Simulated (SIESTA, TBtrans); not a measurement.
# 1 layer of 1T-HfS2 between Pb(111) leads, the lead typed as fcc (relaxed at zero bias, lead layers held): electron transport, first of a series

How does the conductance change along a series of junctions, the first being 1 layer of 1T-HfS2 between Pb(111) leads, the lead typed as fcc (relaxed at zero bias, lead layers held)? The current runs along the third cell vector; the first and last atoms are layers of the leads.

Method: PBE, numerical atomic orbitals (DZP), PseudoDojo norm-conserving files converted to PSML; Green functions with half-infinite leads, in the first sound run; inputs show where later runs differ, in SIESTA 5.4.2 and TBtrans 5.4.2.

## Step 1: Set-up

The cell holds 15 atoms: 12 Pb, 2 S and 1 Hf. Cell: a = 3.557 Å, b = 3.557 Å, c = 40.445 Å, α = 90.0°, β = 90.0°, γ = 60.0°. Regions: left electrode layer, 3 atoms (3 Pb); scattering region, 9 atoms (6 Pb, 2 S and 1 Hf); right electrode layer, 3 atoms (3 Pb). The structure's axis is c.

## Step 2: Relaxing the channel

The cell was put together by a script, and a conductance hangs on how the channel binds, so the channel relaxes first, in a cell of fixed length. The input lists the atoms that are held; the electrode layers are among them, since they must match the electrode run.

Contents of RELAX.fdf:

```
SystemLabel RELAX
NumberOfAtoms 15
NumberOfSpecies 3
%block ChemicalSpeciesLabel
  1 82 Pb
  2 16 S
  3 72 Hf
%endblock ChemicalSpeciesLabel
LatticeConstant 1.0 Ang
%block LatticeVectors
  3.556747 0.000000 0.000000
  1.778374 3.080233 0.000000
  0.000000 0.000000 40.444790
%endblock LatticeVectors
AtomicCoordinatesFormat Ang
%block AtomicCoordinatesAndAtomicSpecies
  0.000000 0.000000 1.452036 1
  1.778374 1.026744 4.356108 1
  3.556747 2.053489 7.260180 1
  0.000000 0.000000 10.164251 1
  1.778374 1.026744 13.068323 1
  3.556747 2.053489 15.972395 1
  0.000000 0.000000 18.772395 2
  1.778374 1.026744 20.222395 3
  3.556747 2.053489 21.672395 2
  0.000000 0.000000 24.472395 1
  1.778374 1.026744 27.376467 1
  3.556747 2.053489 30.280539 1
  0.000000 0.000000 33.184611 1
  1.778374 1.026744 36.088683 1
  3.556747 2.053489 38.992754 1
%endblock AtomicCoordinatesAndAtomicSpecies
XC.Functional GGA
XC.Authors PBE
PAO.BasisSize DZP
PAO.EnergyShift 0.01 Ry
PAO.SplitNorm 0.15
Mesh.Cutoff 200 Ry
ElectronicTemperature 1200 K
Spin non-polarized
MaxSCFIterations 100
SCF.MustConverge false
SCF.DM.Tolerance 0.001
SCF.H.Tolerance 0.01 eV
SCF.Mixer.Method Pulay
SCF.Mixer.Weight 0.1
SCF.Mixer.History 8
WriteMullikenPop 1
%block kgrid.MonkhorstPack
  4 0 0 0.0
  0 4 0 0.0
  0 0 1 0.0
%endblock kgrid.MonkhorstPack
Diag.ParallelOverK true
MD.TypeOfRun Broyden
MD.Steps 14
MD.MaxForceTol 0.1 eV/Ang
MD.MaxDispl 0.15 Ang
Geometry.Must.Converge false
WriteForces true
WriteMDXmol true
%block Geometry.Constraints
  atom [1 -- 3]
  atom [13 -- 15]
%endblock Geometry.Constraints
```

The run is started by

```
$ OMP_NUM_THREADS=1 mpirun -n 4 siesta RELAX.fdf > rlx0.out
```

The log of the run:

```text
[set-up: chosen lines alone; mixer, timer, moment and ruler lines and repeats of a warning are left out throughout]
                           *  WELCOME TO SIESTA  *
reinit: Reading from file RELAX.fdf
reinit: System Label: RELAX
Semicore shell(s) with 10 electrons included in the valence for Pb
Semicore shell(s) with  8 electrons included in the valence for Hf
%block PAO.Basis                 # Define Basis set
# WARNING: This information might be incomplete!
Pb                    4                    # Species label, number of l-shells
 n=6   0   2                         # n, l, Nzeta
   5.458      3.944
   1.000      1.000
 n=6   1   2                         # n, l, Nzeta
   7.641      5.652
   1.000      1.000
 n=5   2   1                         # n, l, Nzeta
   3.677
   1.000
 n=6   2   1                         # n, l, Nzeta
   7.641
   1.000
S                     2                    # Species label, number of l-shells
 n=3   0   2                         # n, l, Nzeta
   4.449      3.085
   1.000      1.000
 n=3   1   2 P   1                   # n, l, Nzeta, Polarization, NzetaPol
   5.501      3.851
   1.000      1.000
Hf                    5                    # Species label, number of l-shells
 n=5   0   1                         # n, l, Nzeta
   2.943
   1.000
 n=6   0   2                         # n, l, Nzeta
   7.138      5.323
   1.000      1.000
 n=5   1   1                         # n, l, Nzeta
   3.525
   1.000
 n=6   1   1                         # n, l, Nzeta
   7.138
   1.000
 n=5   2   2                         # n, l, Nzeta
   6.615      4.663
   1.000      1.000
%endblock PAO.Basis
siesta: System type = bulk
initatomlists: Number of atoms, orbitals, and projectors:     15   261   284
redata: Spin configuration                          = none
redata: Mesh Cutoff                                 =   200.0000 Ry
redata: Max. number of SCF Iter                     =      100
Total number of electrons:   192.000000
siesta: k-grid: Number of k-points = 11
  [ 1 -- 3 ]
  [ 13 -- 15 ]
                        Begin Broyden opt. move =      0
Attempting to read DM from file... Failed...
InitMesh: MESH = 30 x 30 x 360 = 324000
InitMesh: Mesh cutoff (required, used) =   200.000   218.969 Ry
[...]
iscf     Eharris(eV)        E_KS(eV)     FreeEng(eV)     dDmax    Ef(eV) dHmax(eV)
   scf:    1   -25111.485579   -25105.557692   -25105.861916  1.358775 -2.770310 13.675694
   scf:    2   -25042.966781   -25086.842263   -25087.145540  0.152270 -2.809997 41.942545
   scf:    3   -25104.462934   -25107.420370   -25107.726629  0.090015 -2.812893  6.008995
   scf:    4   -25107.739855   -25108.016591   -25108.323981  0.022654 -2.829037  5.814162
   scf:    5   -25108.605930   -25108.554664   -25108.859178  0.040874 -2.868615  7.085925
   scf:    6   -25110.136725   -25109.583436   -25109.889526  0.091438 -2.975968  6.834830
   scf:    7   -25110.124663   -25110.183181   -25110.490802  0.029679 -3.010014  1.583757
   scf:    8   -25109.995229   -25110.146609   -25110.454080  0.011802 -3.024822  3.015068
   scf:    9   -25110.313473   -25110.283062   -25110.590421  0.010612 -3.037680  0.967165
   scf:   10   -25110.365287   -25110.332546   -25110.637794  0.016605 -3.061139  0.142507
   scf:   11   -25110.339489   -25110.336714   -25110.641141  0.005228 -3.066336  0.231139
   scf:   12   -25110.338479   -25110.337887   -25110.642067  0.002119 -3.067648  0.087625
[... 197 or more further cycles, with the geometry moves between them ...]
   scf:    3   -40248.605604   -24554.498483   -24554.842908945.997410 -3.484012147.397284
   scf:    4   -24992.564823   -25042.022935   -25042.306238  0.715402 -3.163135 71.252553
   scf:    5   -25098.207907   -25093.709621   -25093.959931  0.083231 -3.086984 34.208866
   scf:    6   -25089.127385   -25107.687580   -25107.969436  0.076208 -3.124938 15.024493
   scf:    7   -25110.900014   -25110.355620   -25110.626870  0.021484 -3.117757  3.515023
   scf:    8   -25109.358713   -25110.254548   -25110.520053  0.014046 -3.112404  4.644947
   scf:    9   -25110.546666   -25110.552338   -25110.822387  0.008579 -3.120616  0.375578
   scf:   10   -25110.373208   -25110.495319   -25110.767033  0.003278 -3.123356  2.217088
   scf:   11   -25110.564301   -25110.559874   -25110.829906  0.004901 -3.122789  0.077341
   scf:   12   -25110.560420   -25110.560214   -25110.830259  0.001544 -3.123146  0.038248
   scf:   13   -25110.560375   -25110.560303   -25110.830350  0.000401 -3.123229  0.018670
   scf:   14   -25110.560498   -25110.560412   -25110.830441  0.000499 -3.123373  0.008833
SCF Convergence by DM+H criterion
max |DM_out - DM_in|         :     0.0004985726
max |H_out - H_in|      (eV) :     0.0088331815
SCF cycle converged after 14 iterations
[...]
siesta: E_KS(eV) =           -25110.5604
[...]
Max    0.044031    constrained
[...]
outcoor: Relaxed atomic coordinates (Ang):
[...]
siesta: Final energy (eV):
siesta:  Band Struct. =   -3344.521905
siesta:       Kinetic =   11810.777646
siesta:       Hartree =    4947.786517
siesta:         Edftu =       0.000000
siesta:       Eso     =       0.000000
siesta:    Ext. field =       0.000000
siesta:         Exch. =   -6619.349394
siesta:         Corr. =    -459.248892
siesta:     Bulk bias =       0.000000
siesta:   Exch.-corr. =   -7078.598286
siesta:  Ion-electron =  -20937.375782
siesta:       Ion-ion =  -13853.150508
siesta:       Ekinion =       0.000000
siesta: D3 dispersion =       0.000000
siesta:         Total =  -25110.560412
siesta:         Fermi =      -3.123373
siesta: Atomic forces (eV/Ang):
siesta:      1   -0.000002   -0.000001    0.060551
siesta:      2   -0.000000    0.000001    0.063608
siesta:      3    0.000001   -0.000001   -0.165789
siesta:      4    0.000009    0.000001   -0.029832
siesta:      5   -0.000021   -0.000003   -0.044031
siesta:      6    0.000010    0.000000    0.006213
siesta:      7    0.000067    0.000039   -0.029810
siesta:      8   -0.000033   -0.000020   -0.002097
siesta:      9   -0.000037   -0.000022    0.032099
siesta:     10    0.000000   -0.000000   -0.006379
siesta:     11    0.000006    0.000004    0.041894
siesta:     12   -0.000002   -0.000001    0.030581
siesta:     13    0.000001    0.000000    0.166144
siesta:     14   -0.000001    0.000000   -0.063005
siesta:     15    0.000002    0.000001   -0.060707
siesta: ----------------------------------------
siesta:    Tot   -0.000000   -0.000000   -0.000562
[...]
WARNING: BASIS_ENTHALPY and BASIS_HARRIS_ENTHALPY files are deprecated. They will be removed in future releases.
[...]
Mulliken Atomic Populations:
Atom #   charge [q] valence [e]  Species
     1    -0.000258   14.000258  Pb
     2    -0.000307   14.000307  Pb
     3     0.002460   13.997540  Pb
     4     0.006820   13.993180  Pb
     5    -0.030956   14.030956  Pb
     6    -0.015532   14.015532  Pb
     7    -0.114426    6.114426  S
     8     0.304431   11.695569  Hf
     9    -0.114492    6.114492  S
    10    -0.015472   14.015472  Pb
    11    -0.030912   14.030912  Pb
    12     0.006629   13.993371  Pb
    13     0.002420   13.997580  Pb
    14    -0.000199   14.000199  Pb
    15    -0.000206   14.000206  Pb
--------------------
 Total    -0.000000
[...]
Job completed
Job completed
```

Elapsed: 3.9 min, on 4 MPI ranks of Arm Neoverse V1, shared host; peak memory 1 GiB.

The steps of the relaxation:

```csv
step,energy less that of the first step (eV)
1,0.0000
2,-0.0365
3,-0.0977
4,-0.0886
5,-0.1727
6,-0.1522
7,-0.1546
8,-0.1833
9,-0.2153
10,-0.2068
11,-0.1803
12,-0.1835
```

The atoms that moved most (Å):

```csv
atom,dx,dy,dz,length
Pb6,0.000,0.000,-0.279,0.279
Pb10,0.000,0.000,0.278,0.278
Pb12,0.000,0.000,-0.119,0.119
Pb4,0.000,0.000,0.119,0.119
S7,0.000,0.000,-0.070,0.070
S9,0.000,0.000,0.070,0.070
Pb5,0.000,0.000,-0.038,0.038
Pb11,0.000,0.000,0.037,0.037
```

Final coordinates:

```xyz
15
Lattice="3.5567 0.0000 0.0000 1.7784 3.0802 0.0000 0.0000 0.0000 40.4448" Properties=species:S:1:pos:R:3 pbc="T T T"
Pb    0.0000    0.0000    1.4520
Pb    1.7784    1.0267    4.3561
Pb    3.5567    2.0535    7.2602
Pb    0.0000    0.0000   10.2830
Pb    1.7784    1.0267   13.0307
Pb    3.5567    2.0535   15.6938
S     0.0000    0.0000   18.7022
Hf    1.7784    1.0267   20.2225
S     3.5567    2.0535   21.7425
Pb    0.0000    0.0000   24.7506
Pb    1.7784    1.0267   27.4138
Pb    3.5568    2.0535   30.1613
Pb    0.0000    0.0000   33.1846
Pb    1.7784    1.0267   36.0887
Pb    3.5567    2.0535   38.9928
```

Numbers from this step:

```
free energy                            : -25110.8304 eV
Fermi energy                           : -3.123 eV
orbitals                               : 261
largest force component on a free atom : 0.04403 eV/Å
geometry steps                         : 13
```

The path lists 12 of the run's 13 geometries; the energy of the last one is missing from the table. From the first geometry to the last the energy changes by -0.222 eV.

## Step 3: Bulk run of the lead

This step: PBE, numerical atomic orbitals (DZP), PseudoDojo norm-conserving files converted to PSML; periodic bulk run (SIESTA 5.4.2).

System of this step: principal layer of the lead. The cell holds 3 atoms: 3 Pb. Its edges and angles: a = 3.557 Å, b = 3.557 Å, c = 8.712 Å, α = 90.0°, β = 90.0°, γ = 60.0°. The structure's axis is c.

First the electrode alone: a periodic run of one principal layer, saved for the self-energies. Its Fermi level is the reference for all that follows.

Contents of ELEC.fdf:

```
SystemLabel ELEC
NumberOfAtoms 3
NumberOfSpecies 3
%block ChemicalSpeciesLabel
  1 82 Pb
  2 16 S
  3 72 Hf
%endblock ChemicalSpeciesLabel
LatticeConstant 1.0 Ang
%block LatticeVectors
  3.556747 0.000000 0.000000
  1.778374 3.080233 0.000000
  0.000000 0.000000 8.712216
%endblock LatticeVectors
AtomicCoordinatesFormat Ang
%block AtomicCoordinatesAndAtomicSpecies
  0.000000 0.000000 1.452036 1
  1.778374 1.026744 4.356108 1
  3.556747 2.053489 7.260180 1
%endblock AtomicCoordinatesAndAtomicSpecies
XC.Functional GGA
XC.Authors PBE
PAO.BasisSize DZP
PAO.EnergyShift 0.01 Ry
PAO.SplitNorm 0.15
Mesh.Cutoff 250 Ry
ElectronicTemperature 300 K
Spin non-polarized
MaxSCFIterations 200
SCF.MustConverge true
SCF.DM.Tolerance 0.0001
SCF.H.Tolerance 0.001 eV
SCF.Mixer.Method Pulay
SCF.Mixer.Weight 0.05
SCF.Mixer.History 10
WriteMullikenPop 1
%block kgrid.MonkhorstPack
  8 0 0 0.0
  0 8 0 0.0
  0 0 12 0.0
%endblock kgrid.MonkhorstPack
Diag.ParallelOverK true
TS.HS.Save true
TS.DE.Save true
```

The run is started by

```
$ OMP_NUM_THREADS=1 mpirun -n 4 siesta ELEC.fdf > s0.lead.out
```

The log of the run:

```text
[set-up: chosen lines alone; mixer, timer, moment and ruler lines and repeats of a warning are left out throughout]
                           *  WELCOME TO SIESTA  *
reinit: Reading from file ELEC.fdf
reinit: System Label: ELEC
Semicore shell(s) with 10 electrons included in the valence for Pb
Semicore shell(s) with  8 electrons included in the valence for Hf
%block PAO.Basis                 # Define Basis set
# WARNING: This information might be incomplete!
Pb                    4                    # Species label, number of l-shells
 n=6   0   2                         # n, l, Nzeta
   5.458      3.944
   1.000      1.000
 n=6   1   2                         # n, l, Nzeta
   7.641      5.652
   1.000      1.000
 n=5   2   1                         # n, l, Nzeta
   3.677
   1.000
 n=6   2   1                         # n, l, Nzeta
   7.641
   1.000
S                     2                    # Species label, number of l-shells
 n=3   0   2                         # n, l, Nzeta
   4.449      3.085
   1.000      1.000
 n=3   1   2 P   1                   # n, l, Nzeta, Polarization, NzetaPol
   5.501      3.851
   1.000      1.000
Hf                    5                    # Species label, number of l-shells
 n=5   0   1                         # n, l, Nzeta
   2.943
   1.000
 n=6   0   2                         # n, l, Nzeta
   7.138      5.323
   1.000      1.000
 n=5   1   1                         # n, l, Nzeta
   3.525
   1.000
 n=6   1   1                         # n, l, Nzeta
   7.138
   1.000
 n=5   2   2                         # n, l, Nzeta
   6.615      4.663
   1.000      1.000
%endblock PAO.Basis
siesta: System type = bulk
initatomlists: Number of atoms, orbitals, and projectors:      3    54    54
redata: Spin configuration                          = none
redata: Mesh Cutoff                                 =   250.0000 Ry
redata: Max. number of SCF Iter                     =      200
Total number of electrons:    42.000000
siesta: k-grid: Number of k-points = 424
Attempting to read DM from file... Failed...
InitMesh: MESH = 30 x 30 x 90 = 81000
InitMesh: Mesh cutoff (required, used) =   250.000   262.167 Ry
[...]
iscf     Eharris(eV)        E_KS(eV)     FreeEng(eV)     dDmax    Ef(eV) dHmax(eV)
   scf:    1    -5745.546641    -5742.723402    -5742.726873  0.570394 -2.937749  2.752576
   scf:    2    -5742.855246    -5742.789695    -5742.793188  0.013260 -2.954344  2.556273
   scf:    3    -5743.478143    -5743.188283    -5743.192685  0.144476 -3.173469  0.051900
   scf:    4    -5743.185290    -5743.187067    -5743.191554  0.008978 -3.191943  0.142008
   scf:    5    -5743.189409    -5743.188369    -5743.192788  0.006444 -3.184946  0.016920
   scf:    6    -5743.188417    -5743.188395    -5743.192805  0.000768 -3.184091  0.002171
   scf:    7    -5743.188398    -5743.188397    -5743.192805  0.000075 -3.184047  0.000715
SCF Convergence by DM+H criterion
max |DM_out - DM_in|         :     0.0000753695
max |H_out - H_in|      (eV) :     0.0007151685
SCF cycle converged after 7 iterations
[...]
siesta: E_KS(eV) =            -5743.1884
[...]
Max    0.000001    constrained
[...]
siesta: Final energy (eV):
siesta:  Band Struct. =    -711.691123
siesta:       Kinetic =    2800.461458
siesta:       Hartree =    1054.896108
siesta:         Edftu =       0.000000
siesta:       Eso     =       0.000000
siesta:    Ext. field =       0.000000
siesta:         Exch. =   -1524.682756
siesta:         Corr. =    -104.254644
siesta:     Bulk bias =       0.000000
siesta:   Exch.-corr. =   -1628.937399
siesta:  Ion-electron =   -4697.634929
siesta:       Ion-ion =   -3271.973634
siesta:       Ekinion =       0.000000
siesta: D3 dispersion =       0.000000
siesta:         Total =   -5743.188397
siesta:         Fermi =      -3.184047
[...]
WARNING: BASIS_ENTHALPY and BASIS_HARRIS_ENTHALPY files are deprecated. They will be removed in future releases.
[...]
Mulliken Atomic Populations:
Atom #   charge [q] valence [e]  Species
     1    -0.000000   14.000000  Pb
     2     0.000000   14.000000  Pb
     3     0.000000   14.000000  Pb
--------------------
 Total     0.000000
[...]
Job completed
Job completed
```

Elapsed: 7.7 s, on 4 MPI ranks; peak memory 0.74 GiB.

This step gave:

```
free energy                                    : -5743.1928 eV
Fermi energy                                   : -3.184 eV
orbitals                                       : 54
largest coupling past the next principal layer : 0 eV
```

SIESTA lists orbital radii in bohr. The longest on the lead's atoms, 7.64 bohr, is 4.04 Å, so two such orbitals overlap up to 8.09 Å; the nearest atoms of layers two apart are 11.80 Å apart. The projectors of the pseudopotentials let the Hamiltonian reach a little farther than the overlap.

A principal layer may touch only the next one. The stored Hamiltonian has no element past the next layer.

(Continued in part 2 of 3.)

[Logs are printed without paths, hosts, clocks, repeated set-up lines and the standing remarks that a program may print on its own settings, such as how far it seeks lower states.]

[Hosts, paths, dates, database ids (printed as entryN), source tags and the programs' standing remarks are cut or masked in the printed files.]

[The hand estimate by Mott's formula is printed only where it lies within 25 % of the full integral.]
